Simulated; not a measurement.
# Stack of Ta2N(OH)2 MXene under Zr2NS2 MXene, unshifted in a perpendicular field

Wanted: the out-of-plane response of the stack of Ta2N(OH)2 MXene under Zr2NS2 MXene, unshifted. A positive field points along +c.

Method: plane-wave DFT, PBE-D4, built-in PAW, in the first sound run; inputs show where later runs differ.

**1. Set-up**

The cell holds 12 atoms: 2 H, 2 O, 2 Ta, 2 N, 2 S and 2 Zr. Cell: a = 3.186 Å, b = 3.186 Å, c = 62.580 Å, α = 90.0°, β = 90.0°, γ = 120.0°. Regions: layer 1: Ta2N(OH)2 MXene, 7 atoms (2 H, 2 O, 2 Ta and 1 N); layer 2: Zr2NS2 MXene, 5 atoms (2 S, 2 Zr and 1 N). Vacuum lies along c.

**2. Relaxation**

The starting cell is a guess, so the in-plane lattice and the atoms are relaxed first, with the slab cut off from its images along the normal.

input.yaml

```yaml
crystal:
  lattice:
    - [3.18604, 0.0, 0.0]
    - [-1.59302, 2.7591915775, 0.0]
    - [0.0, 0.0, 62.5801382272]
  atoms:
    - { symbol: H, position: [0.3333333333, 0.6666666667, 0.3739205547] }
    - { symbol: O, position: [0.3333333333, 0.6666666667, 0.3895804754] }
    - { symbol: Ta, position: [0.6666666667, 0.3333333333, 0.4090136566], spin: 1.0 }
    - { symbol: "N", position: [0.0, 0.0, 0.4289035651] }
    - { symbol: Ta, position: [0.3333333333, 0.6666666667, 0.4487934736], spin: 1.0 }
    - { symbol: O, position: [0.6666666667, 0.3333333333, 0.4682266547] }
    - { symbol: H, position: [0.6666666667, 0.3333333333, 0.4838865754] }
    - { symbol: S, position: [0.3333333333, 0.6666666667, 0.5262322792] }
    - { symbol: Zr, position: [0.6666666667, 0.3333333333, 0.5558692375], spin: 1.0 }
    - { symbol: "N", position: [0.0, 0.0, 0.5761558623] }
    - { symbol: Zr, position: [0.3333333333, 0.6666666667, 0.596442487], spin: 1.0 }
    - { symbol: S, position: [0.6666666667, 0.3333333333, 0.6260794453] }
  periodic: [true, true, false]
magnetization:
  spin_polarized: true
kpoints:
  mp_grid: { grid: [12, 12, 1] }
hamiltonian:
  xc: pbe
  dispersion: d4
scf:
  occupations: { method: fermi_dirac, width: 0.05 }
  convergence: { dr2_threshold: 1.0e-09 }
relax:
  f_tol: 0.004
  max_steps: 90
  cell: {}
output:
  write_potential: true
  write_density: true
  volumetric_format: npy
```

Run with:

```sh
> dft run input.yaml --threads 4 --pin off --max-ram 12288MiB --backend cpu --events-out ev --progress --plain --runs-dir out
```

Numbers of over 12 decimals in the logs are rounded to 6 here.

Log:

```text
Warning: relax.cell: scf.convergence.dr2_threshold = 1e-9 eV is looser than the 1.80555516845e-10 eV advised for a relaxation that steers and ends on the stress (1e-10 eV for each atom of the cell: 12, times the square of relax.cell.stress_2d_tol = 0.05 N/m over 25.8 Å (the atoms' height at the walk's start and 5 Å past either face), 1.939e-2 GPa, over a crystal's default 0.05). What an SCF threshold leaves in a stress goes as its square root, and in the free energy as the threshold itself, and one threshold admits the most on a small cell: [figures from the program's tests cut] Set scf.convergence.dr2_threshold to 1.80555516845e-10 eV or tighter. [rest of the remark cut]
Engine: dft, x86_64-unknown-linux-gnu
Pseudopotentials: kind: paw
Pseudopotential: H, paw, valence charge 1, recommended cutoff 420 eV (normal), H.paw
Pseudopotential: O, paw, valence charge 6, recommended cutoff 420 eV (normal), O.paw
Pseudopotential: Ta, paw, valence charge 13, recommended cutoff 420 eV (normal), Ta.paw
Pseudopotential: N, paw, valence charge 5, recommended cutoff 420 eV (normal), N.paw
Pseudopotential: S, paw, valence charge 6, recommended cutoff 420 eV (normal), S.paw
Pseudopotential: Zr, paw, valence charge 12, recommended cutoff 420 eV (normal), Zr.paw
Functional definition: PBE
  parameter kappa = 0.804
  parameter beta = 0.066725
  exchange = pbe_x(kappa = kappa, mu = beta*pi^2/3)
  correlation = pbe_c(beta = beta)
Crystal: 12 atoms, lattice volume = 550.135 Å³
Basis set: ecut = 420 eV, 10877 PW (Γ), exchange–correlation on 48×48×864 points (8 copies of the dense FFT grid, shifted against one another)
Bands: 57, of which v1, the nominal top of the filled ones, is band 43 counted from 1 (42 counted from 0)
Symmetry: 6 space group operations
Space group: P3m1 (ITA 156), of the structure as read, at distance tolerance 8.2e-5 Å
Magnetic group: BNS 156.49 (UNI 1279), of the structure as read, at distance tolerance 8.2e-5 Å
k-points: 19 of 144 (time reversal used)
Non-local potential: H, projectors of the file, l = 0: 2, l = 1: 1
Non-local potential: O, projectors of the file, l = 0: 2, l = 1: 2, l = 2: 1
Non-local potential: Ta, projectors of the file, l = 0: 3, l = 1: 2, l = 2: 2, l = 3: 1
Non-local potential: N, projectors of the file, l = 0: 2, l = 1: 2, l = 2: 1
Non-local potential: S, projectors of the file, l = 0: 2, l = 1: 2, l = 2: 2
Non-local potential: Zr, projectors of the file, l = 0: 3, l = 1: 2, l = 2: 2, l = 3: 2
PAW form: soft (Blöchl's): semilocal exchange-correlation on the pseudo side does not see the compensation charge
PAW one-centre angular grid: H, 110 points (default); XC on 64 Gauss nodes
PAW one-centre angular grid: O, 110 points (default); XC on 64 Gauss nodes
PAW one-centre angular grid: Ta, 590 points (default); XC on 64 Gauss nodes
PAW one-centre angular grid: N, 110 points (default); XC on 64 Gauss nodes
PAW one-centre angular grid: S, 110 points (default); XC on 64 Gauss nodes
PAW one-centre angular grid: Zr, 590 points (default); XC on 64 Gauss nodes
Starting moments: Σ|m| = 4 μB on 4 of 12 sites
Initial wavefunctions: pseudopotential atomic-orbital guess
Functional: x = pbe(κ = 0.804, μ = 0.219515), c = pbe(β = 0.066725)
SCF iter   1: F=—  HF=-31990.820951 eV  |F-HF|=—  |Δ(HF+E_count)|=         —  Δρ=3.37e-2 (↑3.37e-2 ↓3.13e-2)  dr2=2.81e2  dr2_m=2.80e-1  M=1.346 μB ∫|m|=1.611 μB  β_m=0.30  ethr=3.10e-3  ⟨swp⟩=12.4  Hψ=14963  notcnv=0  defer=12
Mixer restart at iter 1: flushing history
preconditioner: auto → LDOS  [metal: Δε(μ)=0.014 eV  Ē_g=10.271 eV  σ=0.050 eV  W_gap=0.07  n_scr=38 (ndim 8)  ℏωp=11.2 eV  f_vac=0.699  D(μ)=3.50/eV (n_scr^D=20)]
spin=Collinear: LDOS preconditioning applied to the charge; magnetization (m = ρ↑ − ρ↓) channel mixes plain (no charge-response kernel on spin).
SCF iter   2: F=—  HF=-31983.931846 eV  |F-HF|=—  |Δ(HF+E_count)|=    6.89e0  Δρ=1.94e-2 (↑1.94e-2 ↓1.77e-2)  dr2=1.18e2  dr2_m=1.91e-1  M=0.911 μB ∫|m|=1.292 μB  β_m=0.41  ethr=3.10e-3  ⟨swp⟩=6.2  Hψ=5354  notcnv=0  defer=208
SCF iter   3: F=—  HF=-31985.828811 eV  |F-HF|=—  |Δ(HF+E_count)|=    1.90e0  Δρ=1.34e-2 (↑1.34e-2 ↓1.18e-2)  dr2=7.81e2  dr2_m=4.22e-2  M=0.586 μB ∫|m|=0.776 μB  β_m=0.64  ethr=3.10e-3  ⟨swp⟩=20.8  Hψ=18839  notcnv=0  defer=243  recentre
SCF iter   4: F=—  HF=-31981.624277 eV  |F-HF|=—  |Δ(HF+E_count)|=    4.20e0  Δρ=6.18e-3 (↑6.18e-3 ↓5.14e-3)  dr2=9.70e0  dr2_m=2.98e-2  M=0.571 μB ∫|m|=0.824 μB  β_m=0.82  ethr=3.10e-3  ⟨swp⟩=10.7  Hψ=7037  notcnv=0  defer=193
SCF iter   5: F=—  HF=-31981.498516 eV  |F-HF|=—  |Δ(HF+E_count)|=   1.26e-1  Δρ=3.24e-3 (↑3.19e-3 ↓3.24e-3)  dr2=1.79e0  dr2_m=3.46e-3  M=0.309 μB ∫|m|=0.421 μB  β_m=0.71  ethr=3.10e-3  ⟨swp⟩=7.1  Hψ=4931  notcnv=0  defer=219
SCF iter   6: F=—  HF=-31981.426944 eV  |F-HF|=—  |Δ(HF+E_count)|=   7.16e-2  Δρ=1.36e-3 (↑9.80e-4 ↓1.36e-3)  dr2=1.08e0  dr2_m=1.63e-3  M=0.244 μB ∫|m|=0.325 μB  β_m=0.32  ethr=2.09e-3  ⟨swp⟩=5.9  Hψ=4469  notcnv=0  defer=196
SCF iter   7: F=—  HF=-31981.510159 eV  |F-HF|=—  |Δ(HF+E_count)|=         —  Δρ=1.52e-3 (↑1.52e-3 ↓1.07e-3)  dr2=3.59e-1  dr2_m=2.22e-3  M=0.121 μB ∫|m|=0.181 μB  β_m=0.78  ethr=1.26e-3  ⟨swp⟩=5.8  Hψ=4115  notcnv=1  defer=187
SCF iter   8: F=—  HF=-31981.423125 eV  |F-HF|=—  |Δ(HF+E_count)|=   8.70e-2  Δρ=1.62e-3 (↑1.30e-3 ↓1.62e-3)  dr2=1.80e-1  dr2_m=9.80e-4  M=0.091 μB ∫|m|=0.134 μB  β_m=0.70  ethr=4.18e-4  ⟨swp⟩=6.4  Hψ=4738  notcnv=0  defer=178
SCF iter   9: F=—  HF=-31981.442653 eV  |F-HF|=—  |Δ(HF+E_count)|=   1.95e-2  Δρ=4.11e-4 (↑4.11e-4 ↓3.42e-4)  dr2=4.98e-2  dr2_m=4.26e-4  M=0.066 μB ∫|m|=0.093 μB  β_m=0.31  ethr=2.10e-4  ⟨swp⟩=5.9  Hψ=4598  notcnv=0  defer=173
SCF iter  10: F=—  HF=-31981.414022 eV  |F-HF|=—  |Δ(HF+E_count)|=   2.86e-2  Δρ=4.23e-4 (↑4.23e-4 ↓4.12e-4)  dr2=7.58e-2  dr2_m=6.34e-4  M=0.067 μB ∫|m|=0.094 μB  β_m=0.61  ethr=5.79e-5  ⟨swp⟩=4.8  Hψ=4196  notcnv=0  defer=160
SCF iter  11: F=—  HF=-31981.412455 eV  |F-HF|=—  |Δ(HF+E_count)|=   1.57e-3  Δρ=1.34e-4 (↑1.30e-4 ↓1.34e-4)  dr2=2.49e-3  dr2_m=6.14e-5  M=0.029 μB ∫|m|=0.043 μB  β_m=0.75  ethr=5.79e-5  ⟨swp⟩=2.8  Hψ=2622  notcnv=0  defer=161
SCF iter  12: F=—  HF=-31981.412471 eV  |F-HF|=—  |Δ(HF+E_count)|=   1.55e-5  Δρ=8.14e-5 (↑5.45e-5 ↓8.14e-5)  dr2=1.95e-4  dr2_m=1.42e-5  M=0.015 μB ∫|m|=0.021 μB  β_m=0.77  ethr=2.90e-6  ⟨swp⟩=4.1  Hψ=4170  notcnv=0  defer=158
[...]
iter 9 met the thresholds in force, and the SCF goes on: an eigenvalue changes by 0.16 meV, over its tolerance of 0.06 meV (output.eigenvalues, Limitations)
SCF iter   9: F=-31983.467755 eV  HF=-31983.467755 eV  |F-HF|=1.36e-9  |Δ(HF+E_count)|=   9.68e-9  Δρ=2.87e-8 (↑2.87e-8 ↓2.86e-8)  dr2=2.50e-10  dr2_m=1.39e-15  M=-0.000 μB ∫|m|=0.000 μB  β_m=1.00  ethr=1.00e-12  ⟨swp⟩=10.2  Hψ=13801  notcnv=0
Mixer restart at iter 9: flushing history
SCF iter  10: F=-31983.467755 eV  HF=-31983.467755 eV  |F-HF|=4.90e-7  |Δ(HF+E_count)|=   7.97e-9  Δρ=3.74e-7 (↑3.74e-7 ↓3.74e-7)  dr2=4.98e-7  dr2_m=1.59e-16  M=-0.000 μB ∫|m|=0.000 μB  β_m=1.00  ethr=1.00e-12  ⟨swp⟩=2.8  Hψ=3197  notcnv=0  κ⁻¹=1.0e0(r=1)
SCF iter  11: F=-31983.467755 eV  HF=-31983.467755 eV  |F-HF|=8.46e-9  |Δ(HF+E_count)|=   6.41e-9  Δρ=1.07e-7 (↑1.07e-7 ↓1.07e-7)  dr2=8.48e-9  dr2_m=1.61e-16  M=-0.000 μB ∫|m|=0.000 μB  β_m=1.00  ethr=1.00e-12  ⟨swp⟩=2.7  Hψ=3117  notcnv=0  κ⁻¹=2.7e-3(r=2)
SCF iter  12: F=-31983.467755 eV  HF=-31983.467755 eV  |F-HF|=1.04e-9  |Δ(HF+E_count)|=  4.73e-11  Δρ=4.05e-8 (↑4.04e-8 ↓4.05e-8)  dr2=5.28e-10  dr2_m=9.45e-17  M=-0.000 μB ∫|m|=0.000 μB  β_m=1.00  ethr=1.00e-12  ⟨swp⟩=2.8  Hψ=3167  notcnv=0  κ⁻¹=7.8e-5(r=3)
SCF iter  13: F=-31983.467755 eV  HF=-31983.467755 eV  |F-HF|=2.91e-10  |Δ(HF+E_count)|=  2.95e-10  Δρ=4.18e-8 (↑4.18e-8 ↓4.18e-8)  dr2=6.69e-10  dr2_m=6.94e-17  M=-0.000 μB ∫|m|=0.000 μB  ethr=1.00e-12  ⟨swp⟩=10.5  Hψ=14814  notcnv=0
the starting moments were not kept: the SCF closed with an absolute magnetisation of 2.2e-8 μB, where they sum to 4 μB in size (4 sites). That is at most 0.1 of that sum. Measured as dr2_m measures the in/out step, that magnetisation stands 2.6e-17 eV from none, at or under the dr2_threshold of 1.0e-9 eV: it is no larger than a step whose dr2_m would equal this threshold.
SCF 17 converged in 13 iterations: F = -31983.467755 eV  dr2 = 6.69e-10
relax step  17: F+E_penalty+E_count = -31983.46775533 eV  Δ(F+E_penalty+E_count) = -1.736e-3 eV  max|allowed force component| = 6.446e-4 eV/Å  Δτ_max = 0.0000 Å  P = +0.008 N/m  Ω = 609.032 Å³  fix = [c, alpha, beta]  reactions: c +0.000 N/m  stress off target by 7.64e-3 N/m on what of the cell is left free  SCF on the basis re-selected at this cell (its energy is not comparable with the rows above)  (13 SCF iters)
basis re-selected at this cell: Δ(F+E_penalty+E_count) = -1.736e-3 eV, ΔP = +0.009 N/m vs the last step (what re-selecting the basis moved, of the pressure what is left beyond the Pulay correction that the steps carried, after the strain that the cell walked since its last selection, with what the two solves' SCF thresholds leave and, on support functions, any second-order correction that the steps lacked; it is no m [...]
WARN: The output density's exchange-correlation potential varies sharply where the density is thin. Do not read a vacuum level from v_tot or v_xc, or from such a field of the output density. On a cell that repeats whose density bears no net charge and no dipole along the vacuum's axis use v_es (v_loc + v_h of the components); under efield.dipole_correction with no amplitude use v_es + v_field, which holds any externa [...]
SCF converged after 13 iterations
an eigenvalue changed by more than its tolerance at an iteration that met the thresholds in force, so the SCF went on 2 times, its first undamped step at iteration 9: the last check found none over its tolerance
Magnetization: -0.0000 μB (43.0000 up, 43.0000 down)
Absolute magnetization: 0.0000 μB (∫|ρ↑−ρ↓|, with the PAW one-centre terms)
Spin contamination: 0.0000 ħ² per cell (⟨S²⟩ above its minimum at these occupations)
Per-site moments (μB) at R_I (Å): [(-4.3973159594045344e-12, 0.403051), (-1.0357179057608395e-10, 0.403051), (1.8737321267597417e-9, 0.893579), (-3.6741802978867466e-10, 0.893579), (3.0761263847791804e-10, 0.904754), (3.004807801267473e-10, 0.410717), (-6.890136115168437e-11, 0.410717), (1.789153524414107e-10, 1.019732), (-9.873665625008828e-10, 0.951433), (3.1050274545487745e-9, 0.951433), (-1.3424290684913726e-9, 0.960049), (1.0226467940609824e-9, 1.036910)]
Free energy (F): -31983.467755 eV
Harris-Foulkes:  -31983.467755 eV  (|F-HF|=2.91e-10)
Internal energy: -31983.434711 eV  (E = F + TS)
E sigma→0 (E₀):  -31983.451233 eV
Entropy (-TS):   -0.033045 eV (-2.754 meV/atom)
Fermi energy:    -4.112508 eV
--- Per-component energies (eV) ---
  E_band       = -1991.710518
  E_kinetic    = 2264.529831
  E_local      = -749171.160194  (includes V_loc(G=0)·N_el)
  E_nonlocal   = 433.228525
  E_hartree    = 373162.587785
  E_xc         = -1245.244303
  E_vxc        = -1336.018175  (∫ρ·V_xc dr)
  E_paw        = -24473.756594  (= ΣΔE_a)
  E_vpaw       = -507.472372  (= ΣTr[D̂ρ^β])
  E_aug_tail   = 0.003107  (compensation charges beyond the density's cutoff)
  E_ewald      = 367048.774005
  E_disp       = -2.396872  (pairwise vdW)
  E_smearing   = -0.033045  (= −TS)
  E_closure    = 0.000000  (closes the sum)
  Σ components = -31983.467755   (vs F -31983.467755, Δ=0.00e0)
--- Forces (eV/Å), atoms counted from 1 ---
  atom   1  H      0.00000000     0.00000000     0.00064531
  atom   2  O      0.00000000     0.00000000    -0.00053537
  atom   3  Ta     0.00000000    -0.00000000     0.00022427
  atom   4  N      0.00000000     0.00000000    -0.00018615
  atom   5  Ta     0.00000000     0.00000000    -0.00005747
  atom   6  O      0.00000000    -0.00000000    -0.00041792
  atom   7  H      0.00000000    -0.00000000     0.00044564
  atom   8  S      0.00000000     0.00000000     0.00011471
  atom   9  Zr     0.00000000    -0.00000000     0.00016844
  atom  10  N     -0.00000000     0.00000000    -0.00022172
  atom  11  Zr     0.00000000     0.00000000     0.00000501
  atom  12  S      0.00000000    -0.00000000    -0.00017661
  max |Σ_I F_I| component: 8.15e-6 eV/Å
--- 2D stress c σ (N/m, compression-positive) ---
        0.007643       0.000000      -0.000000
        0.000000       0.007643       0.000000
       -0.000000       0.000000       0.000000
  P = ½ c Tr σ = 0.0076 N/m
--- Band table (eV; the first three rows and the last of 38) ---
  k-point 0 ↑: bands = [... 39 lower, -5.7442, -4.8419, -4.6518, -4.6518, -4.2255, -3.8350, -3.5508, -3.5508, ... 10 higher]
  k-point 1 ↑: bands = [... 39 lower, -5.7248, -5.1897, -4.9063, -4.6597, -4.0503, -3.7486, -3.6606, -3.2609, ... 10 higher]
  k-point 2 ↑: bands = [... 39 lower, -5.7146, -5.6394, -5.2126, -4.3436, -4.2268, -3.9477, -3.2327, -2.8936, ... 10 higher]
  k-point 18 ↓: bands = [... 39 lower, -6.6122, -5.5383, -5.3617, -4.9898, -2.8304, -2.6396, -2.4266, -2.0534, ... 10 higher]
  the weakly bound empty levels are not read free of the cell's end (no_gap_told)
--- Relaxed structure (15 steps of the walk, 15 accepted, 2 SCFs on fresh bases) ---
  F+E_penalty+E_count = -31983.46775533 eV   max|allowed force component| = 6.446e-4 eV/Å   (the final SCF, on the basis selected at the relaxed cell)
  cell:  # Å, volume = 609.0325 Å³
    - [3.352252, 0, 0]
    - [-1.676126, 2.903135, 0]
    - [0, 0, 62.5801382272]
  atoms:
    - { symbol: H, position: [0.333333, 0.666667, 0.388270] }
    - { symbol: O, position: [0.333333, 0.666667, 0.403883] }
    - { symbol: Ta, position: [0.666667, 0.333333, 0.424004] }
    - { symbol: N, position: [2.681509869076387e-17, 0, 0.439553] }
    - { symbol: Ta, position: [0.333333, 0.666667, 0.456043] }
    - { symbol: O, position: [0.666667, 0.333333, 0.474262] }
    - { symbol: H, position: [0.666667, 0.333333, 0.490173] }
    - { symbol: S, position: [0.333333, 0.666667, 0.514749] }
    - { symbol: Zr, position: [0.666667, 0.333333, 0.541270] }
    - { symbol: N, position: [-3.736146611288913e-17, 0, 0.561318] }
    - { symbol: Zr, position: [0.333333, 0.666667, 0.581974] }
    - { symbol: S, position: [0.666667, 0.333333, 0.607606] }
```

The job ended after 11 min (4 threads of Intel Xeon Platinum 8375C at 2.90GHz (Ice Lake), shared host; peak memory 1.9 GiB; 44 min of CPU time).

Relaxation path:

```
step  energy less that of the first step (eV)  largest force component (eV/Å)  volume (Å³)
   1                                   0.0000                          3.1753       550.14
   2                                  -1.2575                          0.8340       568.26
   3                                  -1.4457                          2.0279       604.26
   4                                  -1.6431                          0.3959       608.20
   5                                  -1.7707                          0.3713       603.83
   6                                  -1.8895                          0.2697       601.82
   7                                  -1.9744                          0.2565       601.77
   8                                  -1.9854                          0.3141       605.14
   9                                  -1.9940                          0.1508       604.98
  10                                  -1.9942                          0.0328       606.53
  11                                  -1.9946                          0.0198       606.16
  12                                  -1.9946                          0.0032       606.13
 13*                                  -2.0536                          0.0082       606.13
  14                                  -2.0538                          0.0094       608.32
  15                                  -2.0535                          0.0057       609.03
  16                                  -2.0535                          0.0007       609.03
 17*                                  -2.0552                          0.0006       609.03
```

Relaxation steps marked * repeat the geometry before them on a plane-wave basis chosen anew for their cell, so energy and pressure can jump there.

The run keeps the 6 symmetry operations that it works with, so distortions that break them were not tested.

```csv
cell as run,before,after,change
a (Å),3.186,3.352,+5.2 %
b (Å),3.186,3.352,+5.2 %
```

The atoms that moved most (Å, along periodic axes as changes of fractional coordinates times the final cell, across vacuum about the mean position):

```
atom     dx     dy      dz  length
 S12  0.000  0.000  -1.156   1.156
 Ta3  0.000  0.000   0.938   0.938
 N10  0.000  0.000  -0.929   0.929
 Zr9  0.000  0.000  -0.914   0.914
Zr11  0.000  0.000  -0.905   0.905
  H1  0.000  0.000   0.898   0.898
  O2  0.000  0.000   0.895   0.895
  S8  0.000  0.000  -0.719   0.719
```

This step gave:

| Item | Value |
| --- | --- |
| energy at zero smearing | -31983.4512 eV |

The lattice constant a goes from 3.186 to 3.352 Å.

(Part 1 of 3 ends here.)

[Logs are printed without paths, hosts, clocks, repeated set-up lines and the standing remarks that a program may print on its own settings, such as how far it seeks lower states.]

[Hosts, paths, dates, database ids (printed as entryN), source tags and the programs' standing remarks are cut or masked in the printed files.]

[Maps of the electrostatic potential energy from the program leave out the sawtooth potential of an applied field or a dipole correction, so their vacuum need not be flat; planar profiles and work functions include it.]
